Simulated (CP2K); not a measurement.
**Inner-shell spectrum of 1,3,5-trifluorobenzene**

Aim: the absorption lines of gas-phase 1,3,5-trifluorobenzene (C K edge), atom by atom, and how they depend on functional, basis and the core-level correction.

Main program and level: CP2K 2026.2; linear-response TDDFT with core-valence separation, all-electron GAPW.

**1. Set-up**

Bond lengths: F1–C2 1.339 Å, C2–C3 1.390 Å, C3–C4 1.390 Å, C4–F5 1.339 Å, C4–C6 1.390 Å, C6–C7 1.390 Å, C7–F8 1.339 Å, C2–C9 1.390 Å, C7–C9 1.390 Å, C3–H10 1.084 Å, C6–H11 1.084 Å, C9–H12 1.084 Å. Angles: F1–C2–C3 119.4°, F1–C2–C9 119.4°, C3–C2–C9 121.1°, C2–C3–C4 118.9°, C2–C3–H10 120.6°, C4–C3–H10 120.6°, C3–C4–F5 119.4°, C3–C4–C6 121.1°, F5–C4–C6 119.4°, C4–C6–C7 118.9°, C4–C6–H11 120.6°, C7–C6–H11 120.6°, C6–C7–F8 119.4°, C6–C7–C9 121.1°.

**2. Geometry**

The start structure is a rough guess, built from the bonding pattern.

Contents of run.inp:

```
&GLOBAL
  PROJECT mol
  RUN_TYPE GEO_OPT
  PRINT_LEVEL LOW
  PREFERRED_DIAG_LIBRARY SCALAPACK
&END GLOBAL
&MOTION
  &GEO_OPT
    OPTIMIZER BFGS
    MAX_ITER 60
    MAX_FORCE 6.0E-4
    MAX_DR 6.0E-3
    RMS_DR 3.0E-3
  &END GEO_OPT
&END MOTION
&FORCE_EVAL
  &DFT
    BASIS_SET_FILE_NAME BASIS_MOLOPT_UZH
    POTENTIAL_FILE_NAME POTENTIAL_UZH
    CHARGE 0
    &MGRID
      CUTOFF 320
      REL_CUTOFF 40
    &END MGRID
    &SCF
      EPS_SCF 1.0E-6
      MAX_SCF 60
    &END SCF
    &XC
      &XC_FUNCTIONAL PBE
      &END XC_FUNCTIONAL
    &END XC
  &END DFT
  &SUBSYS
    &CELL
      ABC 13 13 13
      PERIODIC XYZ
    &END CELL
    &TOPOLOGY
      &CENTER_COORDINATES
      &END CENTER_COORDINATES
    &END TOPOLOGY
    &COORD
      F    -0.126900    2.716600    0.077900
      C    -0.064400    1.379500    0.039500
      C     1.176400    0.753900    0.033400
      C     1.227400   -0.634300   -0.006500
      F     2.417000   -1.249100   -0.012800
      C     0.065200   -1.395500   -0.040000
      C    -1.162900   -0.745200   -0.033000
      F    -2.290100   -1.467500   -0.065100
      C    -1.241600    0.641700    0.006600
      H     2.088700    1.338500    0.059400
      H     0.115800   -2.477700   -0.071000
      H    -2.204400    1.139300    0.011700
    &END COORD
    &KIND F
      BASIS_SET TZV2P-MOLOPT-PBE-GTH-q7
      POTENTIAL GTH-PBE-q7
    &END KIND
    &KIND C
      BASIS_SET TZV2P-MOLOPT-PBE-GTH-q4
      POTENTIAL GTH-PBE-q4
    &END KIND
    &KIND H
      BASIS_SET TZV2P-MOLOPT-PBE-GTH-q1
      POTENTIAL GTH-PBE-q1
    &END KIND
  &END SUBSYS
&END FORCE_EVAL
```

Command:

```sh
OMP_NUM_THREADS=2 cp2k.psmp -i run.inp -o run.out
```

Numbers of over 12 decimals in the logs are rounded to 6 here.

The program printed:

```text
 [... set-up and first SCF ...]
    15 DIIS/Diag.  0.70E-06    1.4     0.00000054      -108.6202257133 -5.14E-12
  *** SCF run converged in    15 steps ***
  Electronic density on regular grids:        -47.9999976170        0.0000023830
  Core density on regular grids:               47.9999999975       -0.0000000025
  Total charge density on r-space grids:        0.0000023805
  Total charge density g-space grids:           0.0000023805
  Overlap energy of the core charge distribution:               2.66027e-06
[...]
Total charge density on r-space grids:        0.0000066010
  Total charge density g-space grids:           0.0000066010
  Overlap energy of the core charge distribution:               2.47949e-06
  Self energy of the core charge distribution:               -277.269048
  Core Hamiltonian energy:                                     80.726586
  Hartree energy:                                             113.360141
  Exchange-correlation energy:                                -25.440980
  Total energy:                                              -108.623298
 ENERGY| Total FORCE_EVAL ( QS ) energy [hartree]           -108.623298
```

Wall time 5.5 min (2 threads of Arm Neoverse V1, shared host); peak memory 1.2 GiB; 9.5 min of CPU time.

The optimisation converged. Bond lengths (Å): F1–C2 1.364, C2–C3 1.391, C2–C9 1.396, C3–C4 1.390, C4–F5 1.357, C4–C6 1.390, C6–C7 1.391, C7–F8 1.363, C7–C9 1.396, C–H 1.087.

**3. C K edge, PBEh(45%), aug-cc-pVDZ**

One atom of each bonding pattern is excited: C2 (bonded to 2 C and F), counted 3 times and C3 (bonded to 2 C and H), counted 3 times.

Contents of run.inp:

```
&GLOBAL
  PROJECT mol
  RUN_TYPE ENERGY
  PRINT_LEVEL LOW
  PREFERRED_DIAG_LIBRARY SCALAPACK
&END GLOBAL
&FORCE_EVAL
  &DFT
    BASIS_SET_FILE_NAME EMSL_BASIS_SETS
    POTENTIAL_FILE_NAME POTENTIAL
    AUTO_BASIS RI_XAS MEDIUM
    CHARGE 0
    &MGRID
      CUTOFF 300
      REL_CUTOFF 50
      NGRIDS 5
    &END MGRID
    &QS
      METHOD GAPW
    &END QS
    &POISSON
      PERIODIC NONE
      PSOLVER WAVELET
    &END POISSON
    &SCF
      SCF_GUESS ATOMIC
      EPS_SCF 1.0E-07
      MAX_SCF 60
    &END SCF
    &XC
      &XC_FUNCTIONAL
        &HYB_GGA_XC_PBEH
          _BETA 0.45
        &END HYB_GGA_XC_PBEH
      &END XC_FUNCTIONAL
      &HF
        FRACTION 0.45
        &MEMORY
          MAX_MEMORY 6000
        &END MEMORY
      &END HF
    &END XC
    &XAS_TDP
      &DONOR_STATES
        DEFINE_EXCITED BY_INDEX
        ATOM_LIST 2 3
        STATE_TYPES 1s 1s
        N_SEARCH 9
        LOCALIZE
      &END DONOR_STATES
      TAMM_DANCOFF T
      N_EXCITED 30
      GRID C 150 200
      &KERNEL
        RI_REGION 3
        &XC_FUNCTIONAL
          &HYB_GGA_XC_PBEH
            _BETA 0.45
          &END HYB_GGA_XC_PBEH
        &END XC_FUNCTIONAL
        &EXACT_EXCHANGE
          FRACTION 0.45
        &END EXACT_EXCHANGE
      &END KERNEL
    &END XAS_TDP
    &LOCALIZE
    &END LOCALIZE
  &END DFT
  &SUBSYS
    &CELL
      ABC 14 14 14
      PERIODIC NONE
    &END CELL
    &TOPOLOGY
      &CENTER_COORDINATES
      &END CENTER_COORDINATES
    &END TOPOLOGY
    &COORD
      F    -0.115505    2.731315    0.090889
      C    -0.070342    1.368489    0.042853
      C     1.185135    0.769324    0.039537
      C     1.212540   -0.620129   -0.001711
      F     2.419909   -1.240095    0.000796
      C     0.069794   -1.411085   -0.042851
      C    -1.150474   -0.743967   -0.042976
      F    -2.279936   -1.506144   -0.089264
      C    -1.264518    0.646919    0.002731
      H     2.097893    1.358489    0.067865
      H     0.127151   -2.495717   -0.074651
      H    -2.231645    1.142600    0.006782
    &END COORD
    &KIND F
      BASIS_SET aug-cc-pVDZ
      POTENTIAL ALL
    &END KIND
    &KIND C
      BASIS_SET aug-cc-pVDZ
      POTENTIAL ALL
    &END KIND
    &KIND H
      BASIS_SET aug-cc-pVDZ
      POTENTIAL ALL
    &END KIND
  &END SUBSYS
&END FORCE_EVAL
```

The program printed:

```text
[banner, memory and clock lines left out]
 [... set-up lines ...]
 [... banner ...]
 TOTAL NUMBERS AND MAXIMUM NUMBERS
  Total number of            - Atomic kinds:                                   3
                             - Atoms:                                         12
                             - Shell sets:                                    87
                             - Shells:                                        96
                             - Primitive Cartesian functions:                174
                             - Cartesian basis functions:                    252
                             - Spherical basis functions:                    234
  Maximum angular momentum of the orbital basis functions:                     2
 SCF PARAMETERS         Density guess:                                    ATOMIC
                        max_scf:                                              60
                        max_scf_history:                                       0
                        max_diis:                                              4
                        eps_scf:                                        1.00E-07
                        eps_scf_history:                                0.00E+00
                        eps_diis:                                       1.00E-01
                        eps_eigval:                                     1.00E-05
                        level_shift [a.u.]:                             0.000000
                        Mixing method:                           DIRECT_P_MIXING
                        No outer SCF
 Extrapolation method: initial_guess
 Number of electrons:                                                         66
 Number of occupied orbitals:                                                 33
 Number of molecular orbitals:                                                33
 Number of orbital functions:                                                234
 Number of independent orbital functions:                                    234
 SCF WAVEFUNCTION OPTIMIZATION
  Step     Update method      Time    Convergence         Total energy    Change
     1 P_Mix/Diag. 0.40E+00   28.5     2.21695911      -531.9472437394 -5.32E+02
     2 P_Mix/Diag. 0.40E+00    4.9     1.41484297      -530.6983241976  1.25E+00
     3 P_Mix/Diag. 0.40E+00    4.9     0.90140163      -530.1150708416  5.83E-01
     4 P_Mix/Diag. 0.40E+00    4.8     0.57247546      -529.8284162265  2.87E-01
     5 P_Mix/Diag. 0.40E+00    4.8     0.36321226      -529.6799545160  1.48E-01
     6 P_Mix/Diag. 0.40E+00    4.8     0.23032539      -529.5996134772  8.03E-02
     7 P_Mix/Diag. 0.40E+00    4.9     0.15150397      -529.5546620196  4.50E-02
     8 P_Mix/Diag. 0.40E+00    4.9     0.09962458      -529.5289083328  2.58E-02
     9 DIIS/Diag.  0.13E-02    4.8     0.07447038      -529.5139142407  1.50E-02
    10 DIIS/Diag.  0.65E-04    4.8     0.00015709      -529.4921285359  2.18E-02
    11 DIIS/Diag.  0.52E-04    4.9     0.00058641      -529.4921285540 -1.81E-08
    12 DIIS/Diag.  0.66E-04    4.8     0.00020875      -529.4921285722 -1.82E-08
    13 DIIS/Diag.  0.74E-05    4.8     0.00002342      -529.4921285826 -1.04E-08
    14 DIIS/Diag.  0.21E-05    4.8     0.00000633      -529.4921285827 -1.28E-10
    15 DIIS/Diag.  0.13E-05    4.8     0.00000158      -529.4921285828 -1.15E-11
    16 DIIS/Diag.  0.93E-06    4.8     0.00000075      -529.4921285828 -5.68E-13
    17 DIIS/Diag.  0.76E-07    4.7     0.00000023      -529.4921285828 -7.96E-13
    18 DIIS/Diag.  0.52E-07    4.7     0.00000008      -529.4921285828 -3.41E-13
  *** SCF run converged in    18 steps ***
  Electronic density on regular grids:        -45.6236655636       20.3763344364
  Core density on regular grids:               66.0000000000        0.0000000000
  Hard and soft densities (Lebedev):         -298.4241465696     -278.0478149698
  Total Rho_soft + Rho1_hard - Rho1_soft      -65.9999971634
  Total charge density (r-space):               0.0000028366
  Total Rho_soft + Rho0_soft (g-space):         0.0000025016
  Overlap energy of the core charge distribution:               1.07925e-05
  Self energy of the core charge distribution:               -492.598071
  Core Hamiltonian energy:                                    -57.030803
  Hartree energy:                                             132.687608
  Exchange-correlation energy:                                -13.173695
  Hartree-Fock Exchange energy:                               -28.031585
  GAPW| Exc from hard and soft atomic rho1:                   -23.286317
  GAPW| local Eh = 1 center integrals:                        -48.059277
  Total energy:                                              -529.492129
  !===========================================================================!
  !                              XAS TDP                                      !
  !    Starting TDDFPT driven X-rays absorption spectroscopy calculations     !
  !===========================================================================!
  # Create and initialize the XAS_TDP environment
 LOCALIZE| The spread relative to a set of orbitals is computed
 LOCALIZE| Orbitals to be localized: Those with index between          1 and        9
 LOCALIZE| Spread defined by the Berry phase operator
 LOCALIZE| Optimal unitary transformation generated by Jacobi algorithm
  XAS_TDP| Reference calculation: Restricted Closed-Shell Kohn-Sham
  XAS_TDP| Tamm-Dancoff Approximation (TDA): On
  XAS_TDP| Transition Dipole Representation: VELOCITY
  XAS_TDP| EPS_PGF_XAS: 1.0E-05 (= EPS_PGF_ORB)
  XAS_TDP| EPS_FILTER: 1.0E-10
  XAS_TDP| Radial Grid(s) Info: Kind,  na,  nr
                                   C, 150, 200
  XAS_TDP| RI Region's Radius:  3.00 Ang
  XAS_TDP| XC Kernel Functional(s) used for the kernel:
 [... set-up lines ...]
  XAS_TDP| Exact Exchange Kernel: Yes
  EXACT_EXCHANGE| Scale: 0.450
  EXACT_EXCHANGE| Potential : Coulomb
  EXACT_EXCHANGE| EPS_SCREENING: 1.0E-08
  XAS_TDP| Overlap matrix occupation:  1.00
  # Localizing core orbitals for better identification
    Spread Functional     sum_in -w_i ln(|z_in|^2)    sum_in w_i(1-|z_in|^2)
                          sum_in w_i(1-|z_in|^2)/n
    Initial Spread (Berry) :                 0.8402022415        0.8393071541
                                             0.0932563505
    Localization by iterative Jacobi rotation
    Localization  for spin   1 converged in      2 iterations
    Spread Functional     sum_in -w_i ln(|z_in|^2)    sum_in w_i(1-|z_in|^2)
                          sum_in w_i(1-|z_in|^2)/n
    Total Spread (Berry) :                   0.7160222290        0.7154267688
                                             0.0794918632
  # Diagonalize localized MOs wrt the KS matrix in the subspace of each excited
    atom for better donor state identification.
  # Assign the relevant subset of the    9  lowest energy MOs to excited atoms
                    Associated    Associated        Distance to   MO spread (Ang^2)
  Spin  MO index    atom index     atom kind    MO center (Ang)   -w_i ln(|z_ij|^2)
     1         4             2             C          1.385E-04           2.755E-02
     1         8             3             C          3.540E-05           2.758E-02
  # Integrating the xc kernel on the atomic grids ...
      Excited atom, natoms in RI_REGION:
                 2                    9
                 3                    9
  # Computing the RI 3-center Coulomb integrals ...
  # Computing the RI 3-center Exchange integrals for batch    1(/   1) of 2 atoms of kind: C
  # Start of calculations for donor state of type 1s for atom   2 of kind C
    The following localized MO(s) have been associated with the donor state(s)
    based on the overlap with the components of a minimal STO basis:
                                             Spin   MO index     overlap(sum)
                                                1          4          0.98513
    The next best overlap for spin 1 is 0.00000 for MO with index    1
    Mulliken population analysis retricted to the associated MO(s) yields:
                                                  Spin  MO index     charge
                                                     1         4      0.984
    Calculations done:
    First singlet XAS excitation energy (eV):                283.672990
  # Start of calculations for donor state of type 1s for atom   3 of kind C
    The following localized MO(s) have been associated with the donor state(s)
    based on the overlap with the components of a minimal STO basis:
                                             Spin   MO index     overlap(sum)
                                                1          8          0.98252
    The next best overlap for spin 1 is 0.00000 for MO with index    1
    Mulliken population analysis retricted to the associated MO(s) yields:
                                                  Spin  MO index     charge
                                                     1         8      0.981
    Calculations done:
    First singlet XAS excitation energy (eV):                281.904447
  !===========================================================================!
  !     End of TDDFPT driven X-rays absorption spectroscopy calculations      !
  !===========================================================================!
 ENERGY| Total FORCE_EVAL ( QS ) energy [hartree]           -529.492129
```

It took 2.1 min on 2 threads; peak memory 3 GiB; 3.7 min of CPU time.

234 basis functions. The leading line of an atom is its first one with 35 % of the strongest within 2.5 eV of its lowest line over the strength cut. The first lines with a strength over 0.0015, states within 0.01 eV together:

| atom | energy (eV) | states | strength, one atom |
| --- | --- | --- | --- |
| C2 (bonded to 2 C and F), 3 alike | 283.67 | 1 | 0.0633 |
|  | 286.37 | 1 | 0.0442 |
|  | 287.93 | 1 | 0.0017 |
|  | 289.03 | 1 | 0.0022 |
|  | 289.20 | 1 | 0.0020 |
|  | 289.34 | 1 | 0.0036 |
|  | 289.70 | 1 | 0.0016 |
| C3 (bonded to 2 C and H), 3 alike | 281.90 | 1 | 0.0465 |
|  | 284.92 | 1 | 0.0164 |
|  | 286.50 | 1 | 0.0024 |
|  | 287.46 | 1 | 0.0098 |
|  | 287.87 | 1 | 0.0055 |
|  | 288.15 | 1 | 0.0021 |
|  | 288.35 | 1 | 0.0028 |

On this uncorrected scale the thresholds (GW2X ionisation energy less its shift, from the run below) lie at C2 289.4 and C3 286.9 eV; lines above them are discretised continuum.

Broadened with Gaussians of full width 0.5 eV, alike atoms added (oscillator strength per eV; rows of zeros left out):

| E (eV) | sum | C2 | C3 |
| --- | --- | --- | --- |
| 281.25 | 0.002 | 0.000 | 0.002 |
| 281.50 | 0.043 | 0.000 | 0.043 |
| 281.75 | 0.202 | 0.000 | 0.202 |
| 282.00 | 0.237 | 0.000 | 0.237 |
| 282.25 | 0.070 | 0.000 | 0.070 |
| 282.50 | 0.005 | 0.000 | 0.005 |
| 283.00 | 0.002 | 0.002 | 0.000 |
| 283.25 | 0.049 | 0.049 | 0.000 |
| 283.50 | 0.256 | 0.256 | 0.000 |
| 283.75 | 0.334 | 0.334 | 0.000 |
| 284.00 | 0.109 | 0.109 | 0.000 |
| 284.25 | 0.010 | 0.009 | 0.001 |
| 284.50 | 0.013 | 0.000 | 0.013 |
| 284.75 | 0.067 | 0.000 | 0.067 |
| 285.00 | 0.086 | 0.000 | 0.086 |
| 285.25 | 0.027 | 0.000 | 0.027 |
| 285.50 | 0.002 | 0.000 | 0.002 |
| 285.75 | 0.004 | 0.004 | 0.000 |
| 286.00 | 0.058 | 0.055 | 0.003 |
| 286.25 | 0.225 | 0.212 | 0.013 |
| 286.50 | 0.229 | 0.206 | 0.023 |
| 286.75 | 0.065 | 0.050 | 0.015 |
| 287.00 | 0.014 | 0.003 | 0.011 |
| 287.25 | 0.036 | 0.000 | 0.036 |
| 287.50 | 0.063 | 0.001 | 0.062 |
| 287.75 | 0.059 | 0.007 | 0.052 |
| 288.00 | 0.056 | 0.009 | 0.047 |
| 288.25 | 0.064 | 0.004 | 0.060 |
| 288.50 | 0.073 | 0.004 | 0.069 |
| 288.75 | 0.052 | 0.011 | 0.041 |
| 289.00 | 0.048 | 0.027 | 0.021 |
| 289.25 | 0.060 | 0.038 | 0.022 |
| 289.50 | 0.055 | 0.026 | 0.029 |
| 289.75 | 0.039 | 0.013 | 0.026 |
| 290.00 | 0.072 | 0.011 | 0.061 |
| 290.25 | 0.136 | 0.033 | 0.102 |
| 290.50 | 0.105 | 0.058 | 0.047 |
| 290.75 | 0.077 | 0.066 | 0.011 |
| 291.00 | 0.050 | 0.042 | 0.008 |
| 291.25 | 0.048 | 0.040 | 0.008 |

(Part 1 of 3 ends here.)

[Banner, clock and machine lines of the logs are left out without a mark of their own.]

[Logs are printed without paths, hosts, clocks, repeated set-up lines and the standing remarks that a program may print on its own settings, such as how far it seeks lower states.]

[Hosts, paths, dates, database ids (printed as entryN), source tags and the programs' standing remarks are cut or masked in the printed files.]
